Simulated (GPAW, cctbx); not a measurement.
# What do these deviations say about the bonding?

TiCo3, Pm-3m (no. 221), a = 3.5703 Å, b = 3.5703 Å, c = 3.5703 Å, α = 90.00°, β = 90.00°, γ = 90.00°.

| atom | mult. | x | y | z |
| --- | --- | --- | --- | --- |
| Co1 | 3 | 0 | 1/2 | 1/2 |
| Ti1 | 1 | 0 | 0 | 0 |

The structure was built from the Cu3Au structure type, with a starting volume within about 10 % of a database entry's, and then relaxed; it need not be the stable form.

Absolute values of the static structure factors of the conventional cell from DFT (PBE, GPAW) against free spherical atoms, in electrons:

| hkl | d (Å) | free atoms | crystal |
| --- | --- | --- | --- |
| 010 | 3.570 | 5.30 | 5.39 |
| 011 | 2.525 | 5.03 | 5.22 |
| 111 | 2.061 | 73.27 | 73.13 |
| 020 | 1.785 | 68.46 | 68.21 |
| 021 | 1.597 | 4.35 | 4.39 |
| 121 | 1.458 | 4.17 | 4.10 |
| 022 | 1.262 | 55.24 | 55.23 |
| 122 | 1.190 | 3.64 | 3.61 |
| 030 | 1.190 | 3.64 | 3.53 |
| 031 | 1.129 | 3.48 | 3.50 |

**Question.** Which way does charge move, and which reflections show it best?

Project each element's phase sum on the total phase. |F| rises if density moves to atoms that scatter in phase and falls if it moves to atoms that scatter against it; the rule is for low angles, since changes of shape take over beyond. Where all elements are in phase the terms compete, and the compactness of the donor's and the acceptor's density matters too.

| hkl | Co in phase | Ti in phase | change (e) | (%) |
| --- | --- | --- | --- | --- |
| 010 | +1.0 | -1.0 | +0.09 | +1.7 |
| 011 | +1.0 | -1.0 | +0.19 | +3.8 |
| 111 | +3.0 | +1.0 | -0.14 | -0.2 |
| 020 | +3.0 | +1.0 | -0.26 | -0.4 |
| 021 | +1.0 | -1.0 | +0.04 | +0.9 |
| 121 | +1.0 | -1.0 | -0.06 | -1.5 |
| 022 | +3.0 | +1.0 | 0.00 | 0.0 |
| 122 | +1.0 | -1.0 | -0.03 | -0.9 |

Low-angle reflections that set elements apart and change by more than 0.05 e: 010 and 011. The signs fit a gain of density on Co and a loss on Ti. The best witness is 011, +3.8 %, where Co enters with +1.0. The real-space density agrees: Voronoi charges Co -0.07, Ti +0.21 e. The shortest bond, Co–Co, has Δρ = +0.01 e/Å³ at its midpoint. Limits: a ferromagnetic start is the only order tried, and the real ground state may be antiferromagnetic or insulating.

What the underlying runs cost (TiCo3), on shared hosts:

| program | run | level | atoms | k-mesh | cutoff | hardware | wall time |
| --- | --- | --- | --- | --- | --- | --- | --- |
| GPAW | relaxation | PBE, spin-polarised | 4 | 5×5×5 | 570 eV | 4 MPI ranks of Arm Neoverse N1 | 49 s |
| GPAW | SCF and density | PBE, spin-polarised | 4 | 7×7×7 | 450 eV | 4 MPI ranks of Arm Neoverse N1 | 33 s |
| cctbx | structure factors | – | – | – | – | 1 thread of Arm Neoverse N1 | 0.57 s |

Each time is that of one step. Some steps read the files of earlier runs, which need not all be listed here.
